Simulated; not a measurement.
**Ge_C-Bi_Si in SiC (F-43m), charge −1**

One charge state (−1) of a complex in SiC (F-43m), run in a cell of 54 host atoms with 1 C and 1 Si taken out and 1 Ge and 1 Bi put in.

Calculated with an electronic-structure code; plane-wave PAW DFT, r2SCAN; relaxation and single points of a defect supercell at fixed charge in a uniform background.

**1. Starting point**

The cell holds 54 atoms: 26 Si, 26 C, 1 Ge and 1 Bi. Cell: a = 9.242 Å, b = 9.242 Å, c = 9.242 Å, α = 60.0°, β = 60.0°, γ = 60.0°. It derives from SiC (space group F-43m). Nearest the centre at fractional (0.375, 0.375, 0.542): Ge28 at 0.94 Å, Bi29 at 0.94 Å, Si27 at 2.37 Å, Si33 at 2.37 Å, Si45 at 2.37 Å, C12 at 2.37 Å, C24 at 2.37 Å, C30 at 2.37 Å. The cell carries charge −1.

Structure file:

```xyz
54
Lattice="0.0000 6.5349 6.5349 6.5349 0.0000 6.5349 6.5349 6.5349 0.0000" Properties=species:S:1:pos:R:3 pbc="T T T"
Si    0.0000    0.0000    0.0000
C     1.0891    1.0891    1.0891
Si    2.1783    2.1783    0.0000
C     3.2674    3.2674    1.0891
Si    4.3566    4.3566    0.0000
C     5.4457    5.4457    1.0891
Si    2.1783    0.0000    2.1783
C     3.2674    1.0891    3.2674
Si    4.3566    2.1783    2.1783
C     5.4457    3.2674    3.2674
Si    6.5349    4.3566    2.1783
C     7.6240    5.4457    3.2674
Si    4.3566    0.0000    4.3566
C     5.4457    1.0891    5.4457
Si    6.5349    2.1783    4.3566
C     7.6240    3.2674    5.4457
Si    8.7132    4.3566    4.3566
C     9.8023    5.4457    5.4457
Si    0.0000    2.1783    2.1783
C     1.0891    3.2674    3.2674
Si    2.1783    4.3566    2.1783
C     3.2674    5.4457    3.2674
Si    4.3566    6.5349    2.1783
C     5.4457    7.6240    3.2674
Si    2.1783    2.1783    4.3566
C     3.2674    3.2674    5.4457
Si    4.3566    4.3566    4.3566
Ge    5.4457    5.4457    5.4457
Bi    6.5349    6.5349    4.3566
C     7.6240    7.6240    5.4457
Si    4.3566    2.1783    6.5349
C     5.4457    3.2674    7.6240
Si    6.5349    4.3566    6.5349
C     7.6240    5.4457    7.6240
Si    8.7132    6.5349    6.5349
C     9.8023    7.6240    7.6240
Si    0.0000    4.3566    4.3566
C     1.0891    5.4457    5.4457
Si    2.1783    6.5349    4.3566
C     3.2674    7.6240    5.4457
Si    4.3566    8.7132    4.3566
C     5.4457    9.8023    5.4457
Si    2.1783    4.3566    6.5349
C     3.2674    5.4457    7.6240
Si    4.3566    6.5349    6.5349
C     5.4457    7.6240    7.6240
Si    6.5349    8.7132    6.5349
C     7.6240    9.8023    7.6240
Si    4.3566    4.3566    8.7132
C     5.4457    5.4457    9.8023
Si    6.5349    6.5349    8.7132
C     7.6240    7.6240    9.8023
Si    8.7132    8.7132    8.7132
C     9.8023    9.8023    9.8023
```

Known beforehand: the electronic dielectric constant, 7.06, and the static one, 10.43, computed on the host (DFPT, PBEsol, on the r2SCAN cell), and a cell off the functional's own equilibrium shifts the ionic part.

The cell's shortest repeat is 9.2 Å.

The run is spin-polarised, with the moment locked to 2 μB.

**2. Geometry, r2SCAN**

Each atom starts 0.05 Å or so off its site in a random direction: a symmetric start keeps its symmetry, and would miss off-centre moves and Jahn–Teller distortions. Forces are taken on a 2×2×2 shifted mesh. The cell holds 1 electron more than the neutral one, with a uniform background that keeps it neutral on the whole. The moment is locked at 2 μB to get this spin state; other moments, where tried, are runs of their own.

The input, qm1_M2.relax/input.yaml:

```yaml
crystal:
  lattice:
    - [0.0, 2.17829624, 2.17829624]
    - [2.17829624, 0.0, 2.17829624]
    - [2.17829624, 2.17829624, 0.0]
  atoms:
    - { symbol: Si, position: [0.0, 0.0, 0.0] }
    - { symbol: C, position: [0.25, 0.25, 0.25] }
  supercell: [3, 3, 3]
  defects:
    - { substitution: { at: 27, symbol: Ge } }
    - { substitution: { at: 28, symbol: Bi } }
total_charge: -1
basis:
  ecutwfc: 500
  xc_grid: 2
hamiltonian:
  xc: r2scan
  pseudopotentials: { kind: paw, paw: { folder: soft_1 } }
kpoints:
  mp_grid: { grid: [2, 2, 2], shift: [0.5, 0.5, 0.5] }
magnetization:
  spin_polarized: true
  initial_magnetization: 2
  spin_locking: { lock_magnetization: hard }
scf:
  occupations: { method: fixed }
  max_iter: 80
output:
  forces: true
  charged_corrections:
    epsilon: 7.06
    static_epsilon: 10.43
    defect_position: [0.375, 0.375, 0.541667]
relax:
  f_tol: 0.02
  max_steps: 80
  random_displacement: { amplitude: 0.05, seed: 532 }
checkpoint:
  write: "../qm1_M2.relax.run"
  compress: false
  write_wavefunctions: true
  write_every: 100000
```

Started as:

```sh
$ dft run input.yaml --threads 4 --pin off --max-ram 7536MiB --backend cpu --events-out ev --progress --plain --runs-dir out
```

Numbers of over 12 decimals in the logs are rounded to 6 here.

The log of the run:

```text
[... repeated set-up lines and file paths are left out, and long positions are rounded to six places ...]
Warning: This run holds its total moment fixed (magnetization.spin_locking.lock_magnetization: hard) and mixes its density by anderson or broyden (scf.mixing.algorithm, typed or taken by auto). [...]
Engine: dft, aarch64-unknown-linux-gnu
Pseudopotentials: kind: paw
Pseudopotential: Si, paw, valence charge 4, recommended cutoff 500 eV (meta_gga), soft_1/Si.paw
Pseudopotential: C, paw, valence charge 4, recommended cutoff 500 eV (meta_gga), soft_1/C.paw
Pseudopotential: Ge, paw, valence charge 14, recommended cutoff 500 eV (meta_gga), soft_1/Ge.paw
Pseudopotential: Bi, paw, valence charge 15, recommended cutoff 500 eV (meta_gga), soft_1/Bi.paw
Functional definition: r2SCAN
  parameter k0 = 0.174
  parameter k1 = 0.065
  parameter a1 = 4.9479
  exchange = r2scan_x(k0 = k0, k1 = k1, a1 = a1)
  correlation = r2scan_c
Crystal: 54 atoms, lattice volume = 558.142 Å³
Basis set: ecut = 500 eV, 14163 PW (Γ), exchange–correlation on 144×144×144 points (8 copies of the dense FFT grid, shifted against one another)
Bands: 174, of which v1, the nominal top of the filled ones, is band 119 counted from 1 (118 counted from 0)
Symmetry: 1 space group operations
k-points: 4 of 8 (time reversal used)
Non-local potential: Si, projectors of the file, l = 0: 2, l = 1: 2, l = 2: 1
Non-local potential: C, projectors of the file, l = 0: 2, l = 1: 2, l = 2: 1
Non-local potential: Ge, projectors of the file, l = 0: 2, l = 1: 2, l = 2: 3, l = 3: 1
Non-local potential: Bi, projectors of the file, l = 0: 2, l = 1: 2, l = 2: 2, l = 3: 1
PAW form: soft (Blöchl's): semilocal exchange-correlation on the pseudo side does not see the compensation charge
PAW frozen core: Si, regenerated for the run's functional (the file was generated under x = pbe(κ = 0.804, μ = 0.219515), c = pbe(β = 0.066725))
PAW frozen core: C, regenerated for the run's functional (the file was generated under x = pbe(κ = 0.804, μ = 0.219515), c = pbe(β = 0.066725))
PAW frozen core: Ge, regenerated for the run's functional (the file was generated under x = pbe(κ = 0.804, μ = 0.219515), c = pbe(β = 0.066725))
PAW frozen core: Bi, regenerated for the run's functional (the file was generated under x = pbe(κ = 0.804, μ = 0.219515), c = pbe(β = 0.066725))
PAW one-centre angular grid: Si, 302 points (default); XC on 160 Gauss nodes
PAW one-centre angular grid: C, 302 points (default); XC on 219 of its mesh's 2255 points in the sphere
PAW one-centre angular grid: Ge, 590 points (default); XC on 160 Gauss nodes
PAW one-centre angular grid: Bi, 590 points (default); XC on 160 Gauss nodes
Initial density: superposition of atomic densities (chi_scale 0.1, normalization cell)
Starting moments: Σ|m| = 2 μB on 54 of 54 sites
Initial wavefunctions: pseudopotential atomic-orbital guess
Functional: x = r2scan, c = r2scan; τ floored in thin density (d = 2e-4 eV/Å³)
SCF iter   1: F=—  HF=-39886.816237 eV  |F-HF|=—  |Δ(HF+E_count)|=         —  Δρ=7.19e-2 (↑6.99e-2 ↓7.19e-2)  dr2=1.39e2  dr2_τ=3.73e0  dr2_m=1.84e-2  M=2.000 μB ∫|m|=2.000 μB  β_m=1.20  ethr=3.10e-3  ⟨swp⟩=6.0  Hψ=5712  notcnv=0  defer=403
preconditioner: auto → Resta (q_TF=auto, 2.367 Å⁻¹)  ε∞=3.9  [insulator: Δε(μ)=0.029 eV  Ē_g=13.723 eV  n_scr=136 (ndim 8)  ℏωp=23.2 eV  f_vac=0.000  ε∞_Penn≈3.9]
spin=Collinear: Resta preconditioning applied to the charge; magnetization (m = ρ↑ − ρ↓) channel mixes plain (no charge-response kernel on spin).
SCF iter   2: F=—  HF=-39860.316529 eV  |F-HF|=—  |Δ(HF+E_count)|=    2.65e1  Δρ=4.18e-2 (↑4.16e-2 ↓4.18e-2)  dr2=4.64e1  dr2_τ=1.83e-1  dr2_m=4.37e-4  M=2.000 μB ∫|m|=2.024 μB  β_m=1.20  ethr=3.10e-3  ⟨swp⟩=3.0  Hψ=2394  notcnv=0  defer=414  κ⁻¹=1.0e0(r=1)
SCF iter   3: F=—  HF=-39851.462251 eV  |F-HF|=—  |Δ(HF+E_count)|=    8.85e0  Δρ=1.57e-2 (↑1.57e-2 ↓1.56e-2)  dr2=3.86e0  dr2_τ=1.69e-2  dr2_m=5.76e-4  M=2.000 μB ∫|m|=2.077 μB  β_m=1.20  ethr=3.10e-3  ⟨swp⟩=3.5  Hψ=2668  notcnv=0  defer=412  κ⁻¹=6.3e-2(r=2)
SCF iter   4: F=—  HF=-39851.782393 eV  |F-HF|=—  |Δ(HF+E_count)|=   3.20e-1  Δρ=1.04e-2 (↑1.03e-2 ↓1.04e-2)  dr2=1.38e0  dr2_τ=7.21e-3  dr2_m=1.88e-4  M=2.000 μB ∫|m|=2.063 μB  β_m=1.20  ethr=1.62e-3  ⟨swp⟩=2.9  Hψ=2130  notcnv=0  defer=413  κ⁻¹=3.4e-3(r=3)
SCF iter   5: F=—  HF=-39851.998953 eV  |F-HF|=—  |Δ(HF+E_count)|=   2.17e-1  Δρ=1.26e-3 (↑1.17e-3 ↓1.26e-3)  dr2=2.25e-2  dr2_τ=4.21e-4  dr2_m=5.79e-4  M=2.000 μB ∫|m|=2.033 μB  β_m=1.20  ethr=5.78e-4  ⟨swp⟩=2.9  Hψ=1874  notcnv=0  defer=421  κ⁻¹=1.1e-4(r=4)
SCF iter   6: F=—  HF=-39852.002049 eV  |F-HF|=—  |Δ(HF+E_count)|=   3.10e-3  Δρ=8.35e-4 (↑8.35e-4 ↓7.86e-4)  dr2=1.03e-2  dr2_τ=6.03e-5  dr2_m=6.69e-5  M=2.000 μB ∫|m|=2.039 μB  β_m=1.20  ethr=9.46e-6  ⟨swp⟩=3.0  Hψ=1951  notcnv=0  defer=424  κ⁻¹=7.0e-5(r=5)
SCF iter   7: F=—  HF=-39852.003208 eV  |F-HF|=—  |Δ(HF+E_count)|=   1.16e-3  Δρ=3.13e-4 (↑3.13e-4 ↓3.07e-4)  dr2=1.39e-3  dr2_τ=1.27e-5  dr2_m=3.14e-5  M=2.000 μB ∫|m|=2.044 μB  β_m=1.20  ethr=4.33e-6  ⟨swp⟩=2.6  Hψ=1974  notcnv=0  defer=424  κ⁻¹=1.5e-5(r=6)
SCF iter   8: F=—  HF=-39852.003461 eV  |F-HF|=—  |Δ(HF+E_count)|=   2.53e-4  Δρ=1.91e-4 (↑1.90e-4 ↓1.91e-4)  dr2=5.63e-4  dr2_τ=2.88e-6  dr2_m=6.03e-6  M=2.000 μB ∫|m|=2.042 μB  β_m=1.20  ethr=5.86e-7  ⟨swp⟩=2.0  Hψ=2312  notcnv=0  defer=424  κ⁻¹=3.0e-6(r=7)
SCF iter   9: F=—  HF=-39852.003695 eV  |F-HF|=—  |Δ(HF+E_count)|=   2.34e-4  Δρ=6.65e-5 (↑6.65e-5 ↓5.83e-5)  dr2=5.29e-5  dr2_τ=3.86e-7  dr2_m=1.32e-6  M=2.000 μB ∫|m|=2.040 μB  β_m=1.20  ethr=2.37e-7  ⟨swp⟩=2.2  Hψ=1959  notcnv=0  defer=424  κ⁻¹=4.7e-7(r=8)
SCF iter  10: F=—  HF=-39852.003715 eV  |F-HF|=—  |Δ(HF+E_count)|=   1.97e-5  Δρ=3.19e-5 (↑2.93e-5 ↓3.19e-5)  dr2=1.36e-5  dr2_τ=5.78e-8  dr2_m=1.12e-7  M=2.000 μB ∫|m|=2.041 μB  β_m=1.20  ethr=4.20e-9  ⟨swp⟩=5.4  Hψ=4478  notcnv=0  κ⁻¹=2.4e-7(r=8)
SCF iter  11: F=—  HF=-39852.003713 eV  |F-HF|=—  |Δ(HF+E_count)|=   1.92e-6  Δρ=1.04e-5 (↑9.94e-6 ↓1.04e-5)  dr2=1.61e-6  dr2_τ=1.43e-8  dr2_m=6.00e-8  M=2.000 μB ∫|m|=2.041 μB  β_m=1.20  ethr=4.20e-9  ⟨swp⟩=4.1  Hψ=4201  notcnv=0  κ⁻¹=6.2e-7(r=8)
SCF iter  12: F=-39852.003713 eV  HF=-39852.003713 eV  |F-HF|=1.99e-7  |Δ(HF+E_count)|=   3.31e-7  Δρ=5.02e-6 (↑5.02e-6 ↓4.73e-6)  dr2=3.59e-7  dr2_τ=2.40e-9  dr2_m=6.17e-9  M=2.000 μB ∫|m|=2.041 μB  ethr=6.78e-10  ⟨swp⟩=3.5  Hψ=3333  notcnv=0
SCF 1 converged in 12 iterations: F = -39852.003713 eV  dr2 = 3.59e-7
  greatest PAW one-centre occupation: 0.999 electrons in one spin orbital (limit 2), on the Ge atom at site 27 (counted from 0), in its partial waves of l = 2
[...]
SCF iter   2: F=—  HF=-39866.128449 eV  |F-HF|=—  |Δ(HF+E_count)|=   1.74e-4  Δρ=3.59e-5 (↑3.59e-5 ↓3.58e-5)  dr2=3.24e-5  dr2_τ=4.77e-8  dr2_m=2.52e-8  M=2.000 μB ∫|m|=2.107 μB  β_m=1.20  ethr=2.51e-8  ⟨swp⟩=2.0  Hψ=2354  notcnv=0  defer=415  κ⁻¹=1.0e0(r=1)
SCF iter   3: F=—  HF=-39866.128443 eV  |F-HF|=—  |Δ(HF+E_count)|=   6.15e-6  Δρ=1.75e-5 (↑1.73e-5 ↓1.75e-5)  dr2=6.48e-6  dr2_τ=2.07e-8  dr2_m=1.02e-8  M=2.000 μB ∫|m|=2.107 μB  β_m=1.20  ethr=1.36e-8  ⟨swp⟩=2.1  Hψ=1702  notcnv=0  defer=415  κ⁻¹=2.8e-1(r=2)
SCF iter   4: F=—  HF=-39866.128442 eV  |F-HF|=—  |Δ(HF+E_count)|=   6.82e-7  Δρ=6.46e-6 (↑6.46e-6 ↓6.21e-6)  dr2=7.04e-7  dr2_τ=2.69e-9  dr2_m=3.40e-9  M=2.000 μB ∫|m|=2.107 μB  β_m=1.20  ethr=2.72e-9  ⟨swp⟩=2.0  Hψ=1911  notcnv=0  defer=415  κ⁻¹=5.0e-3(r=3)
SCF iter   5: F=—  HF=-39866.128442 eV  |F-HF|=—  |Δ(HF+E_count)|=   8.52e-8  Δρ=2.87e-6 (↑2.65e-6 ↓2.87e-6)  dr2=1.10e-7  dr2_τ=5.75e-10  dr2_m=1.99e-9  M=2.000 μB ∫|m|=2.107 μB  β_m=1.20  ethr=2.96e-10  ⟨swp⟩=2.0  Hψ=1808  notcnv=0  defer=415  κ⁻¹=1.7e-3(r=4)
SCF iter   6: F=—  HF=-39866.128442 eV  |F-HF|=—  |Δ(HF+E_count)|=   3.86e-8  Δρ=1.29e-6 (↑1.16e-6 ↓1.29e-6)  dr2=2.17e-8  dr2_τ=1.48e-10  dr2_m=3.99e-10  M=2.000 μB ∫|m|=2.107 μB  β_m=1.20  ethr=4.20e-11  ⟨swp⟩=4.0  Hψ=3544  notcnv=0  κ⁻¹=3.6e-4(r=5)
SCF iter   7: F=-39866.128442 eV  HF=-39866.128442 eV  |F-HF|=1.46e-9  |Δ(HF+E_count)|=   7.93e-9  Δρ=5.36e-7 (↑5.36e-7 ↓5.08e-7)  dr2=4.12e-9  dr2_τ=2.33e-11  dr2_m=6.40e-11  M=2.000 μB ∫|m|=2.107 μB  ethr=9.13e-12  ⟨swp⟩=3.5  Hψ=3140  notcnv=0
SCF 13 converged in 7 iterations: F = -39866.128442 eV  dr2 = 4.12e-9
relax step  13: F+E_penalty+E_count = -39866.12844199 eV  Δ(F+E_penalty+E_count) = +1.077e-5 eV  max|allowed force component| = 1.251e-2 eV/Å  Δτ_max = 0.0018 Å  (7 SCF iters, accepted)
NSCF: frozen V_eff on 4 k-points
the band table was solved once a step of the walk had ended and its energy, with any forces and stress, was formed, with the checks that follow a solve (7798 applications of the Hamiltonian). They found nothing against the state; [...]
iter 1 solved again at ethr=1.73e-12 eV; its pass at ethr=3.10e-3 eV (dr2=4.11e-9 eV) is discarded
SCF iter   1: F=—  HF=-39866.128442 eV  |F-HF|=—  |Δ(HF+E_count)|=         —  Δρ=5.36e-7 (↑5.36e-7 ↓5.08e-7)  dr2=4.12e-9  dr2_τ=2.34e-11  dr2_m=6.39e-11  M=2.000 μB ∫|m|=2.107 μB  β_m=1.20  ethr=1.73e-12  ⟨swp⟩=2.8  Hψ=4913  notcnv=0
SCF iter   2: F=-39866.128442 eV  HF=-39866.128442 eV  |F-HF|=1.07e-9  |Δ(HF+E_count)|=  8.95e-10  Δρ=3.82e-7 (↑3.82e-7 ↓3.78e-7)  dr2=2.22e-9  dr2_τ=1.16e-11  dr2_m=2.27e-12  M=2.000 μB ∫|m|=2.107 μB  ethr=1.73e-12  ⟨swp⟩=2.0  Hψ=2350  notcnv=0
SCF 14 converged in 2 iterations: F = -39866.128442 eV  dr2 = 2.22e-9
NSCF: frozen V_eff on 4 k-points
the band table was solved once a step of the walk had ended and its energy, with any forces and stress, was formed, with the checks that follow a solve (5054 applications of the Hamiltonian). They found nothing against the state; [...]
SCF converged after 2 iterations
Stability not checked: this state was not tested for a lower state beside it, because the mixer in use, unlike msr1, does not test its closes by its own steps (another_mixer; see scf.mixing.algorithm and scf.lower_state_search)
Magnetization: 2.0000 μB (120.0000 up, 118.0000 down)
Absolute magnetization: 2.1101 μB (∫|ρ↑−ρ↓|, with the PAW one-centre terms)
Spin contamination: 0.0078 ħ² per cell (⟨S²⟩ above its minimum at these occupations)
Per-site moments (μB) at R_I (Å): [(0.00628909, 0.776165), (0.00593411, 0.776165), (0.00555241, 0.760609), [... 51 left out ...]
Free energy (F): -39866.128442 eV
Harris-Foulkes:  -39866.128442 eV  (|F-HF|=1.07e-9)
Internal energy: -39866.128442 eV  (E = F + TS)
E sigma→0 (E₀):  -39866.128442 eV
Fermi energy:    12.600714 (↑ 12.944562, ↓ 10.901321) eV
--- Per-component energies (eV) ---
  E_band       = 602.828056
  E_kinetic    = 3902.893528
  E_local      = -6653.656987  (includes V_loc(G=0)·N_el)
  E_nonlocal   = 1787.281970
  E_hartree    = 2790.909836
  E_xc         = -2874.521201
  E_vxc        = -3315.920520  (∫ρ·V_xc dr)
  E_paw        = -28838.833813  (= ΣΔE_a)
  E_vpaw       = -856.960388  (= ΣTr[D̂ρ^β])
  E_aug_tail   = 0.000505  (compensation charges beyond the density's cutoff)
  E_vtau       = 157.370503  (kinetic-family band-sum trace: ∫τ·v_τ [+ j·A + Jᵃ·Aᵃ] dr)
  E_ewald      = -9977.360499
  E_core_change = -2.841781  (= ΣΔE_core)
  E_smearing   = -0.000000  (= −TS)
  E_closure    = -0.000000  (closes the sum)
  E_deformation_potential = -18.903465  (in the stress; not in F)
  Σ components = -39866.128442   (vs F -39866.128442, Δ=0.00e0)
--- Forces (eV/Å), atoms counted from 1 ---
  atom   1  Si     0.00109142     0.00134539     0.00456970
  atom   2  C     -0.00103095    -0.00135980     0.00017375
  [... 9 atoms left out ...]
  atom  12  C      0.00794192    -0.00050610    -0.00236544
  [... 9 atoms left out ...]
  atom  22  C     -0.00197579    -0.00296793    -0.00169561
  [... 1 atom left out ...]
  atom  24  C     -0.00200215     0.00837171    -0.00115624
  [... 2 atoms left out ...]
  atom  27  Si     0.00363060     0.00295897    -0.00706504
  atom  28  Ge    -0.00065553    -0.00077319     0.00188985
  atom  29  Bi    -0.00191646    -0.00578477    -0.01037073
  atom  30  C     -0.00492475    -0.00330177    -0.00083445
  [... 2 atoms left out ...]
  atom  33  Si    -0.00313675    -0.00274456     0.00054223
  [... 7 atoms left out ...]
  atom  41  Si    -0.00478643     0.00196876    -0.01004847
  [... 3 atoms left out ...]
  atom  45  Si    -0.00264957    -0.00543526    -0.00012764
  [... 9 atoms left out ...]
  max |Σ_I F_I| component: 3.08e-3 eV/Å
--- Charged-cell corrections in eV (Makov–Payne, q = -1.000 e, ε = 10.430) ---
  F (periodic)     = -39866.128442  (uncorrected; the corrections below are reported, never added to it)
  E_corr1          = +0.242156  (monopole, q²α_M/2εL)
  F Makov-Payne    = -39865.886286  (F + E_corr1; no measured alignment; for a localised charge, not one spread in a band: unchecked)
  no potential alignment in this run, which stands beside a crystal: run the host's input off dft write-host-input, and read the two finished runs by dft place-levels (neither reads a slab, a wire or a sheet, whose cell leaves a vacuum)
--- Band table (eV; the first three rows and the last of 8) ---
  k-point 0 ↑: bands = ["-13.2457", "-12.9749", "-12.9737", "-12.8543", [... 166 left out ...] "18.7452", "19.0375", "19.0990", "19.2062"]
  k-point 1 ↑: bands = ["-13.2457", "-12.9749", "-12.9737", "-12.8543", [... 166 left out ...] "18.7740", "18.8151", "18.8892", "19.0513"]
  [... further k-points left out ...]
--- Relaxed structure (13 steps of the walk, 12 accepted, 0 SCFs on fresh bases) ---
  F+E_penalty+E_count = -39866.12844199 eV   max|allowed force component| = 1.251e-2 eV/Å
  atoms:
    - { symbol: Si, position: [-2.657460947220623e-5, 0.000745, -0.001099] }
    - { symbol: C, position: [0.084205, 0.084967, 0.079792] }
    [... 9 atoms left out ...]
    - { symbol: C, position: [0.038844, 0.434688, 0.759435] }
    [... 9 atoms left out ...]
    - { symbol: C, position: [0.417866, 0.076236, 0.416686] }
    [... 1 atom left out ...]
    - { symbol: C, position: [0.433894, 0.039630, 0.759444] }
    [... 2 atoms left out ...]
    - { symbol: Si, position: [0.318319, 0.319090, 0.323740] }
    - { symbol: Ge, position: [0.423186, 0.423940, 0.395495] }
    - { symbol: Bi, position: [0.319133, 0.319911, 0.710471] }
    - { symbol: C, position: [0.434559, 0.435341, 0.760350] }
    [... 2 atoms left out ...]
    - { symbol: Si, position: [0.319099, 0.705298, 0.324276] }
    [... 7 atoms left out ...]
    - { symbol: Si, position: [0.673317, -0.006161, 0.665837] }
    [... 3 atoms left out ...]
    - { symbol: Si, position: [0.704547, 0.319870, 0.324270] }
    [... 9 atoms left out ...]
```

Run time: 13 min. Hardware: 4 threads of Arm Neoverse V2, shared host; peak memory 3.5 GiB; 51 min of CPU time.

The steps of the relaxation:

```
step  energy less that of the first step (eV)  largest force component (eV/Å)
   1                                   0.0000                         13.9298
   2                                 -10.5781                          4.0680
   3                                 -13.9088                          1.4156
   4                                 -14.0555                          0.7042
   5                                 -14.0885                          0.1491
   6                                 -14.1013                          0.2102
   7                                 -14.0130                          0.8900
   8                                 -14.1204                          0.0716
   9                                 -14.1210                          0.1377
  10                                 -14.1233                          0.0554
  11                                 -14.1247                          0.0255
  12                                 -14.1247                          0.0228
  13                                 -14.1247                          0.0125
```

Relaxation step 7 was tried and not accepted.

The atoms that moved most (Å, from the sites as typed, ahead of the random displacement, the mean shift of all atoms taken out):

```
atom      dx      dy      dz  length
 C30   0.185   0.185   0.233   0.350
 C12   0.174  -0.229  -0.178   0.339
 C24  -0.229   0.174  -0.179   0.339
Bi29   0.194   0.194  -0.186   0.331
Si27  -0.161  -0.161  -0.197   0.301
Si45  -0.152   0.188   0.154   0.287
Si33   0.188  -0.152   0.154   0.287
Ge28  -0.096  -0.096   0.085   0.160
```

The largest force component ends at 0.0125 eV/Å, within the tolerance of 0.02 eV/Å. The energy fell by 14.12 eV, counted from the randomly displaced start.

The atoms nearest to the centre after the run:

```
atom  distance (Å)
Ge28         1.103
Bi29         1.274
Si45         2.631
Si33         2.636
Si27         2.639
 C24         2.669
 C12         2.674
 C30         2.692
```

(Continued in part 2 of 2.)

[Logs are printed without paths, hosts, clocks, repeated set-up lines and the standing remarks that a program may print on its own settings, such as how far it seeks lower states.]

[Hosts, paths, dates, database ids (printed as entryN), source tags and the programs' standing remarks are cut or masked in the printed files.]

[A defect's name tells the site on which it was built; relaxed atoms can leave that site.]

[For some hosts the program warned that the k-mesh of the response run may be too coarse for force constants and the static dielectric constant; such warnings are not shown here.]
